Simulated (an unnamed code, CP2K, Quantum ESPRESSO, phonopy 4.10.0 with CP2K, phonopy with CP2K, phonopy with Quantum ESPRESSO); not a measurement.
# SiTe2 (P-3m1): converging finite-displacement phonons, part 2 of 2

Aim: how the phonons of SiTe2 (P-3m1) from displaced cells move with one setting.

Quantum ESPRESSO 7.5; DFT LDA, plane waves, GBRV ultrasoft pseudopotentials (first level; the others are named where they enter).

So far, highest optical zone-centre mode (no LO-TO term) (cm⁻¹): step 5 (from forces to phonons, Quantum ESPRESSO LDA (own cell)) 306; step 7 (force constants by phonopy, k mesh 20×20×1, LDA, phonopy 4.10.0 with CP2K) 309.

## Step 10: Force constants by phonopy, k mesh 5×5×1

Level of this step: DFT LDA, Gaussian and plane waves, DZVP-MOLOPT-SR-GTH basis, GTH pseudopotentials (phonopy 4.10.0 with CP2K).

File phonons.py:

```python
import numpy as np
import phonopy

ph = phonopy.load('phonopy_disp.yaml', produce_fc=False, is_nac=False)
f = np.load('forces.npy')
ph.forces = f - f.mean(axis=1, keepdims=True)
ph.produce_force_constants()
ph.symmetrize_force_constants()
ph.run_qpoints([[0, 0, 0]])
print('THz', np.round(ph.qpoints.frequencies[0], 3))
ph.set_irreps([0, 0, 0], degeneracy_tolerance=0.05)
ph.show_irreps()
```

Command:

```console
$ python phonons.py
```

Log:

```text
THz [-0.     0.     0.     3.017  3.017  4.379  5.582  5.582  7.62 ]

-------------------------------
  Irreducible representations
-------------------------------
q-point: [0. 0. 0.]
Point group: -3m
Point group at q-point: -3m

Original rotation matrices:

     1         2         3         4         5         6
 --------  --------  --------  --------  --------  --------
  1  0  0  -1  0  0   0 -1  0   0  1  0  -1  1  0   1 -1  0
  0  1  0   0 -1  0   1 -1  0  -1  1  0  -1  0  0   1  0  0
  0  0  1   0  0 -1   0  0  1   0  0 -1   0  0  1   0  0 -1

     7         8         9        10        11        12
 --------  --------  --------  --------  --------  --------
[...]
Transformation matrix:

 1.000  0.000  0.000
 0.000  1.000  0.000
 0.000  0.000  1.000

Rotation matrices after transformation matrix:

     E         i        C3        S6        C3        S6
 --------  --------  --------  --------  --------  --------
[...]
C2'       sgd       C2'       sgd       C2'       sgd
 --------  --------  --------  --------  --------  --------
[...]
1  0  0  -1  0  0   0 -1  0   0  1  0  -1  1  0   1 -1  0
  0  0 -1   0  0  1   0  0 -1   0  0  1   0  0 -1   0  0  1

Character table:

  1 (  -0.000): Not found. Try adjusting tolerance value in IRREPS.
    ( 3,   0.0) ( 3, 180.0) ( 0,   0.0) ( 0,   0.0) ( 0,   0.0) ( 0,   0.0)
    ( 1, 180.0) ( 1,   0.0) ( 1, 180.0) ( 1,   0.0) ( 1, 180.0) ( 1,   0.0)

  4 (   3.017): Eg
    ( 2,   0.0) ( 2,   0.0) ( 1, 180.0) ( 1, 180.0) ( 1, 180.0) ( 1, 180.0)
[...]
6 (   4.379): A1g
[...]
7 (   5.582): Eu
[...]
9 (   7.620): A2u
    ( 1,   0.0) ( 1, 180.0) ( 1,   0.0) ( 1, 180.0) ( 1,   0.0) ( 1, 180.0)
    ( 1, 180.0) ( 1,   0.0) ( 1, 180.0) ( 1,   0.0) ( 1, 180.0) ( 1,   0.0)
```

The highest optical mode goes from 306 cm⁻¹ in the first run to 254 cm⁻¹ in the same cell.

## Step 11: The two compared: Quantum ESPRESSO LDA GBRV ultrasoft 40 (own cell) and CP2K LDA DZVP-MOLOPT-SR-GTH 800, k 5x5x1

Modes are paired by rank here, not by symmetry.

Worked out from the results:

```
root-mean-square difference : 27.8 cm⁻¹
largest difference          : 51.99 cm⁻¹
```

Mode numbers are those of the first run; the acoustic modes at Γ are left out. Frequencies side by side, by row:

```tsv
q (reciprocal lattice)	mode	Quantum ESPRESSO LDA GBRV ultrasoft 40 (own cell) (cm⁻¹)	CP2K LDA DZVP-MOLOPT-SR-GTH 800, k 5x5x1 (cm⁻¹)
0 0 0	4	84.59	100.6
0 0 0	5	84.59	100.6
0 0 0	6	148.1	146.1
0 0 0	7	212.8	186.2
0 0 0	8	212.8	186.2
0 0 0	9	306.2	254.2
```

The largest difference on the solved modes is 52.0 cm⁻¹, 17 % of the first level's highest frequency, between 306 and 254 cm⁻¹ as paired by rank.

## Step 12: Displaced cells, k mesh 8×8×1

File forces.py:

```python
import os
import numpy as np
from ase.io import read, write
from ase.units import Rydberg
from ase.calculators.cp2k import CP2K
from glob import glob

INP = '''&FORCE_EVAL
 &DFT
  &XC
   &XC_FUNCTIONAL PADE
   &END
  &END
  &MGRID
   REL_CUTOFF 60
  &END
  &QS
   EPS_DEFAULT 1E-12
  &END
  &KPOINTS
   SCHEME MONKHORST-PACK 8 8 1
   GAMMA_CENTERED T
  &END
  &SCF
   EPS_SCF 2E-8
   SCF_GUESS ATOMIC
   ADDED_MOS 8
   &DIAGONALIZATION
   &END
   &MIXING
    METHOD BROYDEN_MIXING
    ALPHA 0.2
    NBUFFER 10
   &END
   &SMEAR
    METHOD FERMI_DIRAC
    ELECTRONIC_TEMPERATURE 1160
   &END
  &END
 &END
&END'''

def calculator(label):
    return CP2K(command='mpirun -n 4 cp2k.psmp -s', label=label, xc=None, basis_set='DZVP-MOLOPT-SR-GTH', basis_set_file='BASIS_MOLOPT',
                potential_file='GTH_POTENTIALS', pseudo_potential='GTH-PADE', cutoff=800 * Rydberg, max_scf=200,
                stress_tensor=False, print_level='MEDIUM', inp=INP)

forces = []
for name in sorted(glob('POSCAR-*')):
    atoms = read(name, format='vasp')
    atoms.calc = calculator(name.replace('POSCAR', 'disp'))
    forces.append(atoms.get_forces())
    print(name, 'energy', round(atoms.get_potential_energy(), 6), 'eV  largest force', round(float(abs(forces[-1]).max()), 5), 'eV/A', flush=True)
    atoms.calc.close()
np.save('forces.npy', np.array(forces))
```

File POSCAR:

```
Si Te
 1.0000000000000000
     3.7207442010486935    0.0000000000000000    0.0000000000000000
    -1.8603721005243468    3.2222589990918045    0.0000000000000000
     0.0000000000000000    0.0000000000000000   20.0000000000000000
 Si  Te 
   1   2
Direct
  0.0000000000000000  0.0000000000000000  0.5000000000000000
  0.3333333333333333  0.6666666666666666  0.5806704000000000
  0.6666666666666665  0.3333333333333333  0.4193296000000000
```

File displace.py:

```python
import phonopy
from phonopy.interface.calculator import read_crystal_structure, write_supercells_with_displacements

cell, info = read_crystal_structure('POSCAR', interface_mode='vasp')
ph = phonopy.Phonopy(cell, supercell_matrix=[1, 1, 1], primitive_matrix='P')
ph.generate_displacements(distance=0.02, is_diagonal=False)
write_supercells_with_displacements('vasp', ph.supercell, ph.supercells_with_displacements)
ph.save('phonopy_disp.yaml')
print(len(ph.supercells_with_displacements), 'displaced supercells of', len(ph.supercell), 'atoms')
```

Command:

```console
$ python displace.py
$ python forces.py
```

Log:

```text
POSCAR-001 energy -555.560882 eV  largest force 0.0842 eV/A
POSCAR-002 energy -555.559969 eV  largest force 0.17567 eV/A
POSCAR-003 energy -555.561115 eV  largest force 0.06081 eV/A
POSCAR-004 energy -555.561203 eV  largest force 0.09884 eV/A
POSCAR-005 energy -555.559222 eV  largest force 0.2033 eV/A
```

The largest force components lie between 0.061 and 0.20 eV/Å.

## Step 13: From forces to phonons, k mesh 8×8×1

phonons.py is that of step 10.

Command:

```console
$ python phonons.py
```

Log:

```text
THz [-0.    -0.     0.     2.76   2.76   4.532  6.376  6.376  9.209]

-------------------------------
  Irreducible representations
-------------------------------
q-point: [0. 0. 0.]
Point group: -3m
Point group at q-point: -3m

Original rotation matrices:

     1         2         3         4         5         6
 --------  --------  --------  --------  --------  --------
  1  0  0  -1  0  0   0 -1  0   0  1  0  -1  1  0   1 -1  0
  0  1  0   0 -1  0   1 -1  0  -1  1  0  -1  0  0   1  0  0
  0  0  1   0  0 -1   0  0  1   0  0 -1   0  0  1   0  0 -1

     7         8         9        10        11        12
 --------  --------  --------  --------  --------  --------
[...]
Transformation matrix:

 1.000  0.000  0.000
 0.000  1.000  0.000
 0.000  0.000  1.000

Rotation matrices after transformation matrix:

     E         i        C3        S6        C3        S6
 --------  --------  --------  --------  --------  --------
[...]
C2'       sgd       C2'       sgd       C2'       sgd
 --------  --------  --------  --------  --------  --------
[...]
1  0  0  -1  0  0   0 -1  0   0  1  0  -1  1  0   1 -1  0
  0  0 -1   0  0  1   0  0 -1   0  0  1   0  0 -1   0  0  1

Character table:

  1 (  -0.000): Not found. Try adjusting tolerance value in IRREPS.
    ( 3,   0.0) ( 3, 180.0) ( 0,   0.0) ( 0,   0.0) ( 0,   0.0) ( 0,   0.0)
    ( 1, 180.0) ( 1,   0.0) ( 1, 180.0) ( 1,   0.0) ( 1, 180.0) ( 1,   0.0)

  4 (   2.760): Eg
    ( 2,   0.0) ( 2,   0.0) ( 1, 180.0) ( 1, 180.0) ( 1, 180.0) ( 1, 180.0)
[...]
6 (   4.532): A1g
[...]
7 (   6.376): Eu
[...]
9 (   9.209): A2u
    ( 1,   0.0) ( 1, 180.0) ( 1,   0.0) ( 1, 180.0) ( 1,   0.0) ( 1, 180.0)
    ( 1, 180.0) ( 1,   0.0) ( 1, 180.0) ( 1,   0.0) ( 1, 180.0) ( 1,   0.0)
```

The highest optical mode goes from 306.2 cm⁻¹ in the first run to 307.2 cm⁻¹ in the same cell.

## Step 14: Side by side: Quantum ESPRESSO LDA GBRV ultrasoft 40 (own cell) and CP2K LDA DZVP-MOLOPT-SR-GTH 800, k 8x8x1

Modes are paired by rank here, not by symmetry.

Numbers from this step:

- root-mean-square difference: 4.52 cm⁻¹
- largest difference: 7.49 cm⁻¹

Mode numbers are those of the first run; the acoustic modes at Γ are left out. Frequencies side by side, by row:

```tsv
q (reciprocal lattice)	mode	Quantum ESPRESSO LDA GBRV ultrasoft 40 (own cell) (cm⁻¹)	CP2K LDA DZVP-MOLOPT-SR-GTH 800, k 8x8x1 (cm⁻¹)
0 0 0	4	84.59	92.08
0 0 0	5	84.59	92.08
0 0 0	6	148.1	151.2
0 0 0	7	212.8	212.7
0 0 0	8	212.8	212.7
0 0 0	9	306.2	307.2
```

The largest difference on the solved modes is 7.5 cm⁻¹, 2.4 % of the first level's highest frequency, between 85 and 92 cm⁻¹ as paired by rank.

## Step 15: Displaced cells, k mesh 11×11×1

forces.py, as its differences from that of step 12:

```diff
@@ -20,3 +20,3 @@
   &KPOINTS
-   SCHEME MONKHORST-PACK 8 8 1
+   SCHEME MONKHORST-PACK 11 11 1
    GAMMA_CENTERED T
```

POSCAR is that of step 12.

displace.py is that of step 12.

Command:

```console
$ python displace.py
$ python forces.py
```

Log:

```text
POSCAR-001 energy -555.53661 eV  largest force 0.08757 eV/A
POSCAR-002 energy -555.535624 eV  largest force 0.1862 eV/A
POSCAR-003 energy -555.536905 eV  largest force 0.05798 eV/A
POSCAR-004 energy -555.53645 eV  largest force 0.12539 eV/A
POSCAR-005 energy -555.535463 eV  largest force 0.18041 eV/A
```

The largest force components lie between 0.058 and 0.19 eV/Å.

## Step 16: Force constants by phonopy, k mesh 11×11×1

phonons.py is that of step 13.

Command:

```console
$ python phonons.py
```

Log:

```text
THz [-0.     0.     0.     2.63   2.63   4.514  6.503  6.503  9.482]

-------------------------------
  Irreducible representations
-------------------------------
q-point: [0. 0. 0.]
Point group: -3m
Point group at q-point: -3m

Original rotation matrices:

     1         2         3         4         5         6
 --------  --------  --------  --------  --------  --------
  1  0  0  -1  0  0   0 -1  0   0  1  0  -1  1  0   1 -1  0
  0  1  0   0 -1  0   1 -1  0  -1  1  0  -1  0  0   1  0  0
  0  0  1   0  0 -1   0  0  1   0  0 -1   0  0  1   0  0 -1

     7         8         9        10        11        12
 --------  --------  --------  --------  --------  --------
[...]
Transformation matrix:

 1.000  0.000  0.000
 0.000  1.000  0.000
 0.000  0.000  1.000

Rotation matrices after transformation matrix:

     E         i        C3        S6        C3        S6
 --------  --------  --------  --------  --------  --------
[...]
C2'       sgd       C2'       sgd       C2'       sgd
 --------  --------  --------  --------  --------  --------
[...]
1  0  0  -1  0  0   0 -1  0   0  1  0  -1  1  0   1 -1  0
  0  0 -1   0  0  1   0  0 -1   0  0  1   0  0 -1   0  0  1

Character table:

  1 (  -0.000): Not found. Try adjusting tolerance value in IRREPS.
    ( 3,   0.0) ( 3, 180.0) ( 0,   0.0) ( 0,   0.0) ( 0,   0.0) ( 0,   0.0)
    ( 1, 180.0) ( 1,   0.0) ( 1, 180.0) ( 1,   0.0) ( 1, 180.0) ( 1,   0.0)

  4 (   2.630): Eg
    ( 2,   0.0) ( 2,   0.0) ( 1, 180.0) ( 1, 180.0) ( 1, 180.0) ( 1, 180.0)
[...]
6 (   4.514): A1g
[...]
7 (   6.503): Eu
[...]
9 (   9.482): A2u
    ( 1,   0.0) ( 1, 180.0) ( 1,   0.0) ( 1, 180.0) ( 1,   0.0) ( 1, 180.0)
    ( 1, 180.0) ( 1,   0.0) ( 1, 180.0) ( 1,   0.0) ( 1, 180.0) ( 1,   0.0)
```

The highest optical mode goes from 306 cm⁻¹ in the first run to 316 cm⁻¹ in the same cell.

## Step 17: Side by side: Quantum ESPRESSO LDA GBRV ultrasoft 40 (own cell) and CP2K LDA DZVP-MOLOPT-SR-GTH 800, k 11x11x1

Modes are paired by rank here, not by symmetry.

Worked out from the results:

```yaml
root_mean_square_difference: 5.19 cm⁻¹
largest_difference: 10.1 cm⁻¹
```

Mode numbers are those of the first run; the acoustic modes at Γ are left out. Frequencies side by side, by row:

```tsv
q (reciprocal lattice)	mode	Quantum ESPRESSO LDA GBRV ultrasoft 40 (own cell) (cm⁻¹)	CP2K LDA DZVP-MOLOPT-SR-GTH 800, k 11x11x1 (cm⁻¹)
0 0 0	4	84.59	87.71
0 0 0	5	84.59	87.71
0 0 0	6	148.1	150.6
0 0 0	7	212.8	216.9
0 0 0	8	212.8	216.9
0 0 0	9	306.2	316.3
```

The largest difference on the solved modes is 10.1 cm⁻¹, 3.3 % of the first level's highest frequency, between 306 and 316 cm⁻¹ as paired by rank.

## Step 18: Displaced cells, k mesh 15×15×1

forces.py, as its differences from that of step 15:

```diff
@@ -20,3 +20,3 @@
   &KPOINTS
-   SCHEME MONKHORST-PACK 11 11 1
+   SCHEME MONKHORST-PACK 15 15 1
    GAMMA_CENTERED T
```

POSCAR is that of step 15.

displace.py is that of step 15.

Command:

```console
$ python displace.py
$ python forces.py
```

Log:

```text
POSCAR-001 energy -555.530324 eV  largest force 0.08418 eV/A
POSCAR-002 energy -555.529383 eV  largest force 0.17831 eV/A
POSCAR-003 energy -555.530614 eV  largest force 0.05509 eV/A
POSCAR-004 energy -555.530115 eV  largest force 0.12456 eV/A
POSCAR-005 energy -555.529215 eV  largest force 0.17542 eV/A
```

The largest force components lie between 0.055 and 0.18 eV/Å.

## Step 19: From forces to phonons, k mesh 15×15×1

phonons.py is that of step 16.

Command:

```console
$ python phonons.py
```

Log:

```text
THz [-0.     0.     0.     2.554  2.554  4.495  6.375  6.375  9.278]

-------------------------------
  Irreducible representations
-------------------------------
q-point: [0. 0. 0.]
Point group: -3m
Point group at q-point: -3m

Original rotation matrices:

     1         2         3         4         5         6
 --------  --------  --------  --------  --------  --------
  1  0  0  -1  0  0   0 -1  0   0  1  0  -1  1  0   1 -1  0
  0  1  0   0 -1  0   1 -1  0  -1  1  0  -1  0  0   1  0  0
  0  0  1   0  0 -1   0  0  1   0  0 -1   0  0  1   0  0 -1

     7         8         9        10        11        12
 --------  --------  --------  --------  --------  --------
[...]
Transformation matrix:

 1.000  0.000  0.000
 0.000  1.000  0.000
 0.000  0.000  1.000

Rotation matrices after transformation matrix:

     E         i        C3        S6        C3        S6
 --------  --------  --------  --------  --------  --------
[...]
C2'       sgd       C2'       sgd       C2'       sgd
 --------  --------  --------  --------  --------  --------
[...]
1  0  0  -1  0  0   0 -1  0   0  1  0  -1  1  0   1 -1  0
  0  0 -1   0  0  1   0  0 -1   0  0  1   0  0 -1   0  0  1

Character table:

  1 (  -0.000): Not found. Try adjusting tolerance value in IRREPS.
    ( 3,   0.0) ( 3, 180.0) ( 0,   0.0) ( 0,   0.0) ( 0,   0.0) ( 0,   0.0)
    ( 1, 180.0) ( 1,   0.0) ( 1, 180.0) ( 1,   0.0) ( 1, 180.0) ( 1,   0.0)

  4 (   2.554): Eg
    ( 2,   0.0) ( 2,   0.0) ( 1, 180.0) ( 1, 180.0) ( 1, 180.0) ( 1, 180.0)
[...]
6 (   4.495): A1g
[...]
7 (   6.375): Eu
[...]
9 (   9.278): A2u
    ( 1,   0.0) ( 1, 180.0) ( 1,   0.0) ( 1, 180.0) ( 1,   0.0) ( 1, 180.0)
    ( 1, 180.0) ( 1,   0.0) ( 1, 180.0) ( 1,   0.0) ( 1, 180.0) ( 1,   0.0)
```

The highest optical mode goes from 306 cm⁻¹ in the first run to 309 cm⁻¹ in the same cell.

## Step 20: Side by side: Quantum ESPRESSO LDA GBRV ultrasoft 40 (own cell) and CP2K LDA DZVP-MOLOPT-SR-GTH 800, k 15x15x1

Modes are paired by rank here, not by symmetry.

Worked out from the results:

* root-mean-square difference: 1.58 cm⁻¹
* largest difference: 3.29 cm⁻¹

Mode numbers are those of the first run; the acoustic modes at Γ are left out. Frequencies side by side, by row:

```tsv
q (reciprocal lattice)	mode	Quantum ESPRESSO LDA GBRV ultrasoft 40 (own cell) (cm⁻¹)	CP2K LDA DZVP-MOLOPT-SR-GTH 800, k 15x15x1 (cm⁻¹)
0 0 0	4	84.59	85.21
0 0 0	5	84.59	85.21
0 0 0	6	148.1	149.9
0 0 0	7	212.8	212.7
0 0 0	8	212.8	212.7
0 0 0	9	306.2	309.5
```

The largest difference on the solved modes is 3.3 cm⁻¹, 1.1 % of the first level's highest frequency, between 306 and 309 cm⁻¹ as paired by rank.

## Step 21: The ladder

Results are set side by side.

Optical modes at the zone centre, no LO-TO term. Levels:

```tsv
level	volume (Å³/atom)	highest (cm⁻¹)	median (cm⁻¹)	lowest optical (cm⁻¹)	imaginary modes
Quantum ESPRESSO LDA GBRV ultrasoft 40 (own cell)	79.93	306.2	180.4	84.6	0
CP2K LDA DZVP-MOLOPT-SR-GTH 800, k 20x20x1	79.93	309.4	180.8	85.4	0
CP2K LDA DZVP-MOLOPT-SR-GTH 800, k 5x5x1	79.93	254.2	166.1	100.6	0
CP2K LDA DZVP-MOLOPT-SR-GTH 800, k 8x8x1	79.93	307.2	181.9	92.1	0
CP2K LDA DZVP-MOLOPT-SR-GTH 800, k 11x11x1	79.93	316.3	183.7	87.7	0
CP2K LDA DZVP-MOLOPT-SR-GTH 800, k 15x15x1	79.93	309.5	181.3	85.2	0
```

The highest mode spans 254.2 to 316.3 cm⁻¹ over the rows.

## Step 22: Summary of results

```json
{"space group after relaxation": "P-3m1", "highest and lowest optical mode, Quantum ESPRESSO LDA GBRV ultrasoft 40 (own cell)": "306 and 85 cm⁻¹", "highest and lowest optical mode, CP2K LDA DZVP-MOLOPT-SR-GTH 800, k 20x20x1": "309 and 85 cm⁻¹", "highest and lowest optical mode, CP2K LDA DZVP-MOLOPT-SR-GTH 800, k 5x5x1": "254 and 101 cm⁻¹", "highest and lowest optical mode, CP2K LDA DZVP-MOLOPT-SR-GTH 800, k 8x8x1": "307 and 92 cm⁻¹", "highest and lowest optical mode, CP2K LDA DZVP-MOLOPT-SR-GTH 800, k 11x11x1": "316 and 88 cm⁻¹", "highest and lowest optical mode, CP2K LDA DZVP-MOLOPT-SR-GTH 800, k 15x15x1": "310 and 85 cm⁻¹", "highest optical zone-centre mode (no LO-TO term) (first level)": "306.2 cm⁻¹"}
```

What this shows: Beside k 20x20x1, k 15x15x1 holds all modes within the tolerance of 3 cm⁻¹, while k 5x5x1 moves one by 55.2 cm⁻¹. Against the plane-wave reference k 20x20x1 misses by 0.50 % of its highest frequency (root mean square), an offset that the series doesn't resolve (program, basis, potentials). With Quantum ESPRESSO LDA the optical modes of SiTe2 at the zone centre run from 85 to 306 cm⁻¹, so it is stable at Γ. No row of the table has an imaginary mode at the zone centre; other wavevectors were not solved. All members share one cell. These are harmonic frequencies at zero temperature: anharmonic shifts and linewidths and thermal expansion are left out. Spin-orbit coupling is left out, which can matter for the heavy elements here. The sheet is repeated along c with vacuum between and no cut of the Coulomb interaction. The functional closes or nearly closes the gap here, so the crystal was run with smearing as for a metal, whatever it is in nature. The unnamed code's run uses PAW files made for PBE under another functional. The sheet was typed on a prototype. The electrons are smeared by 0.0999611 eV in the forces, which acts like an electron temperature; in a metal or semimetal, modes can move by several per cent with it and with the k mesh.

[Host names and launcher messages were left out of these logs when they were recorded.]

[Logs are printed without paths, hosts, clocks, repeated set-up lines and the standing remarks that a program may print on its own settings, such as how far it seeks lower states.]

[Hosts, paths, dates, database ids (printed as entryN), source tags and the programs' standing remarks are cut or masked in the printed files.]
